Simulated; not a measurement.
## How many bands does the GW gap of GaS/GaS (GaSe type multilayer) need?

How do accuracy and time trade against each other in G0W0 on GaS/GaS (GaSe type multilayer)?

Method: G0W0 on PBE, plane waves, PAW; PAW set soft_1.

## Step 1: Set-up

The cell holds 8 atoms: 4 Ga and 4 S. Its edges and angles: a = 3.593 Å, b = 3.593 Å, c = 47.900 Å, α = 90.0°, β = 90.0°, γ = 120.0°. Regions: layer 1 (GaS), 4 atoms (2 Ga and 2 S); layer 2 (GaS), 4 atoms (2 Ga and 2 S). Vacuum lies along c.

The structure was relaxed with PBE-D3(BJ). The runs that relaxed it are not among those shown. The Coulomb interaction is cut off across the vacuum.

## Step 2: 284 empty bands, screening to 38 eV

G0W0 replaces the xc potential by the self-energy, built once from these orbitals. Only a window of levels is corrected, while the sums run over the empty bands that the input names. This step takes PAW set soft_1 files.

File input.yaml:

```yaml
crystal:
  lattice:
    - [3.592628867, 0.0, 0.0]
    - [-1.7963144335, 3.1113078652, 0.0]
    - [0.0, 0.0, 47.9]
  atoms:
    - { symbol: Ga, position: [0.3333333333, 0.6666666667, 0.444875124] }
    - { symbol: Ga, position: [0.3333333333, 0.6666666667, 0.393736938] }
    - { symbol: S, position: [0.6666666667, 0.3333333333, 0.467582251] }
    - { symbol: S, position: [0.6666666667, 0.3333333333, 0.3709468182] }
    - { symbol: Ga, position: [0.6666666667, 0.3333333333, 0.606263062] }
    - { symbol: Ga, position: [0.6666666667, 0.3333333333, 0.555124876] }
    - { symbol: S, position: [0.3333333333, 0.6666666667, 0.6290531818] }
    - { symbol: S, position: [0.3333333333, 0.6666666667, 0.532417749] }
  periodic: [true, true, false]
kpoints:
  mp_grid: { grid: [6, 6, 1] }
hamiltonian:
  xc: pbe
  pseudopotentials: { kind: paw, paw: { folder: soft_1 } }
scf:
  occupations: { method: fixed }
gw:
  n_empty_bands: 284
  ecut_chi: 38
  qp_bands: [v2, c2]
  qp_kpoints: band_edges
  screening: { model: contour_deformation }
```

The run is started by

```sh
dft run input.yaml --threads 3 --pin off --max-ram 92160MiB --backend cuda --events-out ev --progress --plain --runs-dir out --devices 1 --max-vram 13GiB
```

Numbers of over 12 decimals in the logs are rounded to 6 here.

Log:

```text
GPUs: using 1 of 1 available (devices: 1).
Engine: dft, x86_64-unknown-linux-gnu
Pseudopotentials: kind: paw
Pseudopotential: Ga, paw, valence charge 13, recommended cutoff 420 eV (normal), soft_1/Ga.paw
Pseudopotential: S, paw, valence charge 6, recommended cutoff 420 eV (normal), soft_1/S.paw
Functional definition: PBE
  parameter kappa = 0.804
  parameter beta = 0.066725
  exchange = pbe_x(kappa = kappa, mu = beta*pi^2/3)
  correlation = pbe_c(beta = beta)
device memory: the entry about to start is reckoned to put 4.6 GiB on a device that reports 44.9 GiB free (of which the cap on the GPU budget leaves the run 13.0 GiB)
GPU FFT provider: cuFFT
GPU libraries: cuBLAS 13.8.2, cuFFT 12.4.0, cuSOLVER 12.3.4
Crystal: 8 atoms, lattice volume = 535.415 Å³
Basis set: ecut = 420 eV, 10265 PW (Γ)
Bands: 46, of which v1, the nominal top of the filled ones, is band 38 counted from 1 (37 counted from 0)
Symmetry: 12 space group operations
Space group: P-3m1 (ITA 164), of the structure as read, at distance tolerance 8.1e-5 Å
k-points: 7 of 36
Non-local potential: Ga, projectors of the file, l = 0: 2, l = 1: 2, l = 2: 3, l = 3: 1
Non-local potential: S, projectors of the file, l = 0: 2, l = 1: 2, l = 2: 1
PAW form: soft (Blöchl's): semilocal exchange-correlation on the pseudo side does not see the compensation charge
PAW one-centre angular grid: Ga, 590 points (default); XC on 64 Gauss nodes
PAW one-centre angular grid: S, 110 points (default); XC on 64 Gauss nodes
Initial density: superposition of atomic densities (neutral atoms: chi_scale 0, normalization atom)
Initial wavefunctions: pseudopotential atomic-orbital guess
GPU buffer pool allocated for 202500 grid points (all kernels)
GPU transforms: local potential and band sums: pruned to the plane-wave sphere, on 25×25×324
Functional: x = pbe(κ = 0.804, μ = 0.219515), c = pbe(β = 0.066725)
SCF iter   1: F=—  HF=-18746.400884 eV  |F-HF|=—  |Δ(HF+E_count)|=         —  Δρ=2.49e-2  dr2=3.77e0  ethr=3.10e-3  ⟨swp⟩=6.9  Hψ=1454  notcnv=0  defer=38
preconditioner: auto → Resta (q_TF=auto, 1.971 Å⁻¹)  ε∞=2.0  [insulator: Δε(μ)=2.366 eV  Ē_g=13.838 eV  n_scr=30 (ndim 8)  ℏωp=14.0 eV  f_vac=0.665  ε∞_Penn≈2.0  vacuum switching on, ρ_ref=1.4e-2 e/Å³]
SCF iter   2: F=—  HF=-18745.593364 eV  |F-HF|=—  |Δ(HF+E_count)|=   8.08e-1  Δρ=1.31e-2  dr2=7.40e-1  ethr=3.10e-3  ⟨swp⟩=4.4  Hψ=791  notcnv=0  defer=40
SCF iter   3: F=—  HF=-18745.542191 eV  |F-HF|=—  |Δ(HF+E_count)|=   5.12e-2  Δρ=5.75e-3  dr2=1.68e-1  ethr=9.74e-4  ⟨swp⟩=4.0  Hψ=614  notcnv=0  defer=42
SCF iter   4: F=—  HF=-18745.531371 eV  |F-HF|=—  |Δ(HF+E_count)|=   1.08e-2  Δρ=1.55e-3  dr2=8.89e-3  ethr=2.21e-4  ⟨swp⟩=4.0  Hψ=764  notcnv=0  defer=42
SCF iter   5: F=—  HF=-18745.532197 eV  |F-HF|=—  |Δ(HF+E_count)|=   8.26e-4  Δρ=3.29e-4  dr2=1.03e-3  ethr=1.17e-5  ⟨swp⟩=3.1  Hψ=707  notcnv=0  defer=42
SCF iter   6: F=—  HF=-18745.532015 eV  |F-HF|=—  |Δ(HF+E_count)|=   1.82e-4  Δρ=1.67e-4  dr2=4.46e-4  ethr=1.35e-6  ⟨swp⟩=3.0  Hψ=746  notcnv=0  defer=42
SCF iter   7: F=—  HF=-18745.532067 eV  |F-HF|=—  |Δ(HF+E_count)|=   5.16e-5  Δρ=8.62e-5  dr2=1.15e-4  ethr=5.87e-7  ⟨swp⟩=3.0  Hψ=529  notcnv=0  defer=41
SCF iter   8: F=—  HF=-18745.532077 eV  |F-HF|=—  |Δ(HF+E_count)|=   9.95e-6  Δρ=3.57e-5  dr2=1.68e-5  ethr=1.52e-7  ⟨swp⟩=2.7  Hψ=537  notcnv=0  defer=40
SCF iter   9: F=—  HF=-18745.532082 eV  |F-HF|=—  |Δ(HF+E_count)|=   4.87e-6  Δρ=8.19e-6  dr2=5.82e-7  ethr=2.21e-8  ⟨swp⟩=2.9  Hψ=627  notcnv=0  defer=40
SCF iter  10: F=-18745.532082 eV  HF=-18745.532082 eV  |F-HF|=1.25e-8  |Δ(HF+E_count)|=   2.61e-7  Δρ=1.41e-6  dr2=2.21e-8  ethr=1.32e-10  ⟨swp⟩=20.6  Hψ=1920  notcnv=0
SCF 1 converged in 10 iterations: F = -18745.532082 eV  dr2 = 2.21e-8
  greatest PAW one-centre occupation: 0.995 electrons in one spin orbital (limit 2), on the Ga atom at site 4 (counted from 0), in its partial waves of l = 2
device memory: the entry about to start is reckoned to put 5.6 GiB (of the 5.7 GiB reckoned in all, the device holds 0.1 GiB already) on a device that reports 42.2 GiB free (of which the cap on the GPU budget leaves the run 12.9 GiB)
NSCF: frozen V_eff on 7 k-points
the band table was solved once the SCF had ended and its energy, with any forces and stress, was formed, with the checks that follow a solve (1739 applications of the Hamiltonian). They found nothing against the state; the energy, forces and stress were not computed again (output.eigenvalues in the input reference)
device memory: the entry about to start is reckoned to put 5.5 GiB on a device that reports 42.3 GiB free (of which the cap on the GPU budget leaves the run 13.0 GiB)
NSCF: frozen V_eff on 7 k-points
G₀W₀ screening: q 1/7
[... further progress lines ...]
SCF converged after 10 iterations
Free energy (F): -18745.532082 eV
Harris-Foulkes:  -18745.532082 eV  (|F-HF|=1.25e-8)
Internal energy: -18745.532082 eV  (E = F + TS)
E sigma→0 (E₀):  -18745.532082 eV
Fermi energy:    -5.975641 eV
--- Per-component energies (eV) ---
  E_band       = -1219.069041
  E_kinetic    = 867.849109
  E_local      = -339622.488763  (includes V_loc(G=0)·N_el)
  E_nonlocal   = -233.489233
  E_hartree    = 169994.423188
  E_xc         = -607.604083
  E_vxc        = -552.841417  (∫ρ·V_xc dr)
  E_paw        = -10400.406234  (= ΣΔE_a)
  E_vpaw       = -1666.976365  (= ΣTr[D̂ρ^β])
  E_aug_tail   = -0.000848  (compensation charges beyond the density's cutoff)
  E_ewald      = 161256.184782
  E_smearing   = -0.000000  (= −TS)
  E_closure    = 0.000000  (closes the sum)
  Σ components = -18745.532082   (vs F -18745.532082, Δ=0.00e0)
--- Band table (eV; the first three rows and the last of 7) ---
  k-point 0: bands = [... 34 lower, -6.9812, -6.9812, -6.6792, -5.9756, -3.7799, -3.4101, -2.6731, -2.5626, ... 4 higher]
  k-point 1: bands = [... 34 lower, -7.3745, -7.3231, -6.4376, -6.0028, -2.7709, -2.6496, -2.4260, -2.2780, ... 4 higher]
  k-point 2: bands = [... 34 lower, -7.9604, -7.8934, -6.7342, -6.6838, -3.6347, -3.3630, -3.1513, -2.9552, ... 4 higher]
  k-point 6: bands = [... 34 lower, -7.9200, -7.9200, -7.5324, -7.5324, -3.6711, -3.4074, -2.3834, -2.3834, ... 4 higher]
  ° read free of the cell's end (the report's vacuum.weakly_bound_levels)
--- G₀W₀: contour deformation, 6 samples at zero and on the imaginary axis and 2 off it, 36 q-points, 284 empty bands' worth ---
  eigenvalues of the whole cell's RPA ε∞ on this k-mesh (on a slab, of 1 + 4πα/V) = 1.2579, 2.9287, 2.9287; static W/v taken at q = 0 is 0.474518
  gw.qp_kpoints: band_edges: 7 of 7 stored k-points solved, in 2 passes; an edge of the gap read off the rows below is read off those points alone
    ik  band        ε_KS         Σx   Σc(E_QP)       V_xc       Z   E_QP_lin       E_QP  E_QP is
     0    37     -6.6792   -16.3316     1.9506   -13.9073  0.7633    -7.1568    -7.1529  root
     0    38     -5.9756   -16.8254     1.7729   -14.7570  0.7700    -6.2723    -6.2712  root
     0    39     -3.7799   -10.2725    -3.2352   -14.5124  0.7924    -2.7615    -2.7752  root
     0    40     -3.4101   -10.4510    -3.2911   -14.8318  0.7872    -2.3026    -2.3205  root
     1    37     -6.4376   -16.5751     1.9427   -14.2183  0.7662    -6.8543    -6.8516  root
     1    38     -6.0028   -17.1177     1.8804   -14.9332  0.7691    -6.3083    -6.3070  root
     1    39     -2.7709   -10.6177    -3.4127   -15.2038  0.7802    -1.5736    -1.5975  root
     1    40     -2.6496   -10.4178    -3.4600   -15.0704  0.7792    -1.4312    -1.4569  root
     2    37     -6.7342   -16.6506     1.9734   -14.2952  0.7647    -7.1185    -7.1161  root
     2    38     -6.6838   -16.7473     1.9680   -14.3998  0.7653    -7.0656    -7.0633  root
     2    39     -3.6347    -7.6107    -3.2794   -11.5266  0.7938    -2.9926    -2.9983  root
     2    40     -3.3630    -7.9485    -3.3024   -11.9548  0.7892    -2.6515    -2.6590  root
     3    37     -7.6073   -15.9460     2.0948   -13.3550  0.7570    -8.1087    -8.1035  root
     3    38     -7.3457   -16.1116     2.0004   -13.6616  0.7623    -7.7990    -7.7953  root
     3    39     -3.8676    -8.2063    -3.1405   -11.9198  0.7920    -3.2901    -3.2945  root
     3    40     -3.7099    -8.9283    -3.1989   -13.0119  0.7917    -2.8145    -2.8253  root
     4    37     -6.4655   -16.8362     1.9531   -14.5131  0.7666    -6.8376    -6.8355  root
     4    38     -6.3731   -17.0553     1.9712   -14.7444  0.7665    -6.7145    -6.7128  root
     4    39     -2.5796    -8.1099    -3.4264   -12.2988  0.7824    -1.8067    -1.8171  root
     4    40     -2.4581    -8.4550    -3.4544   -12.7294  0.7794    -1.6252    -1.6382  root
     5    37     -7.3076   -16.2913     2.0697   -13.7722  0.7605    -7.7608    -7.7571  root
     5    38     -7.0789   -16.4704     1.9946   -14.0705  0.7645    -7.4870    -7.4842  root
     5    39     -3.2083    -8.2326    -3.2049   -12.0395  0.7852    -2.6008    -2.6063  root
     5    40     -3.1437    -8.2580    -3.2109   -12.0841  0.7843    -2.5227    -2.5285  root
     6    37     -7.5324   -16.4076     2.1180   -13.8615  0.7620    -7.9637    -7.9604  root
     6    38     -7.5324   -16.4076     2.1180   -13.8615  0.7620    -7.9637    -7.9604  root
     6    39     -3.6711    -7.1624    -3.1549   -10.8056  0.7914    -3.1796    -3.1828  root
     6    40     -3.4074    -7.5334    -3.2067   -11.2721  0.7871    -2.8711    -2.8753  root
```

The job ended after 29 s (1 × NVIDIA H100 80GB HBM3 (shared by 6 runs) with 3 threads of AMD EPYC 7R13 (Zen 3), shared host; peak memory 1.7 GiB).

In the SCF lines HF is the Harris–Foulkes energy and dr2 the Hartree energy of the density residual, in eV; the loop may stop once dr2 is under the threshold and the program's other checks hold. Hψ counts applications of the Hamiltonian.

This step gave:

```yaml
bands_summed: 322
plane_waves_in_the_screening_matrix: 271
q_points_in_the_mesh: 36
g0w0_gap_on_the_mesh: 2.977 eV
k_of_the_valence_top: 0, 0, 0
k_of_the_conduction_bottom: 0, -0.5, 0
starting_gap_on_the_mesh: 2.108 eV
z_at_the_valence_top: 0.7700
z_at_the_conduction_bottom: 0.7920
least_direct_g0w0_gap_on_the_computed_points: 3.496 eV
```

The gap on the mesh goes from 2.11 eV to 2.98 eV, a correction of +0.87 eV. Between the two edge states, bare exchange in place of the xc potential would open the gap by 5.78 eV, and correlation takes back 4.91 eV.

## Step 3: 712 empty bands, screening to 70 eV

Another rung: the empty bands reach about as high as the screening cutoff, so the two stay in balance.

input.yaml: that of step 2 with these lines changed.

```diff
@@ -22,5 +22,6 @@
   occupations: { method: fixed }
+  convergence: { dr2_threshold: 1.0e-10 }
 gw:
-  n_empty_bands: 284
-  ecut_chi: 38
+  n_empty_bands: 712
+  ecut_chi: 70.0
   qp_bands: [v2, c2]
```

Log:

```text
GPUs: using 1 of 1 available (devices: 1).
[...]
GPU FFT provider: cuFFT
GPU libraries: cuBLAS 13.8.2, cuFFT 12.4.0, cuSOLVER 12.3.4
Crystal: 8 atoms, lattice volume = 535.415 Å³
Basis set: ecut = 420 eV, 10265 PW (Γ)
Bands: 46, of which v1, the nominal top of the filled ones, is band 38 counted from 1 (37 counted from 0)
Symmetry: 12 space group operations
[...]
k-points: 7 of 36
[...]
GPU buffer pool allocated for 202500 grid points (all kernels)
[...]
SCF iter   1: F=—  HF=-18746.400884 eV  |F-HF|=—  |Δ(HF+E_count)|=         —  Δρ=2.49e-2  dr2=3.77e0  ethr=3.10e-3  ⟨swp⟩=6.9  Hψ=1454  notcnv=0  defer=38
[...]
SCF iter  13: F=-18745.532082 eV  HF=-18745.532082 eV  |F-HF|=3.64e-11  |Δ(HF+E_count)|=  3.46e-10  Δρ=7.31e-8  dr2=5.39e-11  ethr=1.00e-12  ⟨swp⟩=20.4  Hψ=1910  notcnv=0
SCF 1 converged in 13 iterations: F = -18745.532082 eV  dr2 = 5.39e-11
[...]
NSCF: frozen V_eff on 7 k-points
[...]
G₀W₀ screening: q 1/7
[... further progress lines ...]
SCF converged after 13 iterations
Free energy (F): -18745.532082 eV
[...]
Internal energy: -18745.532082 eV  (E = F + TS)
E sigma→0 (E₀):  -18745.532082 eV
Fermi energy:    -5.975696 eV
[...]
--- Band table (eV; the first three rows and the last of 7) ---
  k-point 0: bands = [... 34 lower, -6.9813, -6.9813, -6.6793, -5.9757, -3.7800, -3.4101, -2.6731, -2.5627, ... 4 higher]
  k-point 1: bands = [... 34 lower, -7.3746, -7.3232, -6.4376, -6.0029, -2.7709, -2.6497, -2.4260, -2.2781, ... 4 higher]
  k-point 2: bands = [... 34 lower, -7.9604, -7.8935, -6.7342, -6.6839, -3.6348, -3.3630, -3.1514, -2.9552, ... 4 higher]
  k-point 6: bands = [... 34 lower, -7.9201, -7.9201, -7.5324, -7.5324, -3.6711, -3.4074, -2.3835, -2.3835, ... 4 higher]
  ° read free of the cell's end (the report's vacuum.weakly_bound_levels)
[...]
bands read: the sum over 750 bands ends inside a degenerate multiplet in 1 slot, whose members it reads at an even weight; the widest, k=6: bands 750 to 751 (counted from 1) at 1/2 each
[...]
valence top: of the k-points left out ik 5 came nearest to being solved in a further pass, in band 38 (counted from 1, as in the quasiparticle table): it holds the edge there only if its correction is more favourable than any solved in that band by at least 1.103 eV; those differ by 0.139 eV
    conduction bottom: of the k-points left out ik 5 came nearest to being solved in a further pass, in band 39 (counted from 1, as in the quasiparticle table): it holds the edge there only if its correction is more favourable than any solved in that band by at least 0.596 eV; those differ by 0.519 eV
[...]
0    37     -6.6793   -16.3316     1.7112   -13.9073  0.7579    -7.4016    -7.3924  root
     0    38     -5.9757   -16.8254     1.4909   -14.7570  0.7636    -6.5578    -6.5531  root
     0    39     -3.7800   -10.2725    -3.4882   -14.5124  0.7867    -3.0211    -3.0283  root
     0    40     -3.4101   -10.4510    -3.5671   -14.8318  0.7811    -2.5873    -2.5965  root
     1    37     -6.4376   -16.5751     1.6719   -14.2183  0.7608    -7.1301    -7.1225  root
     1    38     -6.0029   -17.1177     1.5829   -14.9332  0.7627    -6.6096    -6.6045  root
     1    39     -2.7709   -10.6177    -3.7177   -15.2038  0.7745    -1.8906    -1.9026  root
     1    40     -2.6497   -10.4177    -3.7705   -15.0703  0.7736    -1.7545    -1.7675  root
[...]
6    37     -7.5324   -16.4076     1.8297   -13.8615  0.7581    -8.2583    -8.2488  root
     6    38     -7.5324   -16.4076     1.8297   -13.8615  0.7581    -8.2583    -8.2488  root
     6    39     -3.6711    -7.1624    -3.2940   -10.8055  0.7902    -3.3204    -3.3220  root
     6    40     -3.4074    -7.5334    -3.3528   -11.2721  0.7858    -3.0195    -3.0216  root
```

It took 55 s on 1 × NVIDIA H100 80GB HBM3 (shared by 6 runs) with 3 threads; peak memory 3 GiB; 89 s of CPU time.

This step gave:

| Item | Value |
| --- | --- |
| bands summed | 750 |
| plane waves in the screening matrix | 755 |
| q-points in the mesh | 36 |
| G0W0 gap on the mesh | 3.098 eV |
| k of the valence top | 0, 0, 0 |
| k of the conduction bottom | 0, -0.5, 0 |
| starting gap on the mesh | 2.108 eV |
| Z at the valence top | 0.7636 |
| Z at the conduction bottom | 0.7895 |
| least direct G0W0 gap on the computed points | 3.525 eV |

Against the run with 6×6×1 mesh, 284 empty bands, screening to 38 eV, PAW set soft_1 files, the gap moves by +0.12 eV.

## Step 4: The runs together

Times are wall times on 1 × NVIDIA H100 80GB HBM3 (shared by 6 runs) with 3 threads of AMD EPYC 7R13 (Zen 3), shared host, good to a factor of about two.

```csv
mesh,files,frequency,bands summed,cutoff (eV),start (eV),G0W0 (eV),time,host memory (GiB)
6×6×1,PAW set soft_1,contour deformation,322,38,2.108,2.977,29 s,1.7
6×6×1,PAW set soft_1,contour deformation,750,70,2.108,3.098,55 s,3.0
```

How the two edges are built up, in eV (the quasiparticle level is the starting level plus Σx plus Σc less Vxc):

```csv
run,edge,start,Σx,Σc,Vxc,Z,QP
322 bands,valence top,-5.98,-16.83,1.77,-14.76,0.77,-6.27
322 bands,conduction bottom,-3.87,-8.21,-3.14,-11.92,0.79,-3.29
750 bands,valence top,-5.98,-16.83,1.49,-14.76,0.76,-6.55
750 bands,conduction bottom,-3.87,-8.21,-3.30,-11.92,0.79,-3.45
```

## Step 5: Summary of results

- 322 bands, 38 eV: 2.977 eV
- 750 bands, 70 eV: 3.098 eV
- estimated limit in bands and cutoff: 3.19 eV
- mesh and start: 6×6×1, PBE

What this shows: A line in one over the bands through the two rungs gives 3.19 eV, +0.09 eV from the top rung; with two points alone it is an unchecked estimate. The rungs stand 0.21 eV (322 bands) and 0.09 eV (750 bands) from it. From 322 to 750 bands the gap moves by +0.12 eV. Σc changes by −0.28 eV at the valence top and −0.16 eV at the conduction bottom, so the levels themselves move more than the gap between them. The mesh in the plane is coarse for a sheet; gap and any exciton binding can still move on denser ones. The many-body steps are scalar-relativistic: spin-orbit coupling is not in them.

[Paths, hosts, dates, memory and timing lines, banners, echoed tables and standing remarks are left out of the program output.]

[Logs are printed without paths, hosts, clocks, repeated set-up lines and the standing remarks that a program may print on its own settings, such as how far it seeks lower states.]

[Runs of the session that timed out or met a known fault of the program may be left out.]

[Cells called generated may have been cut or substituted from an entry of the Crystallography Open Database or the Materials Project.]

[Hosts, paths, dates, database ids (printed as entryN), source tags and the programs' standing remarks are cut or masked in the printed files.]
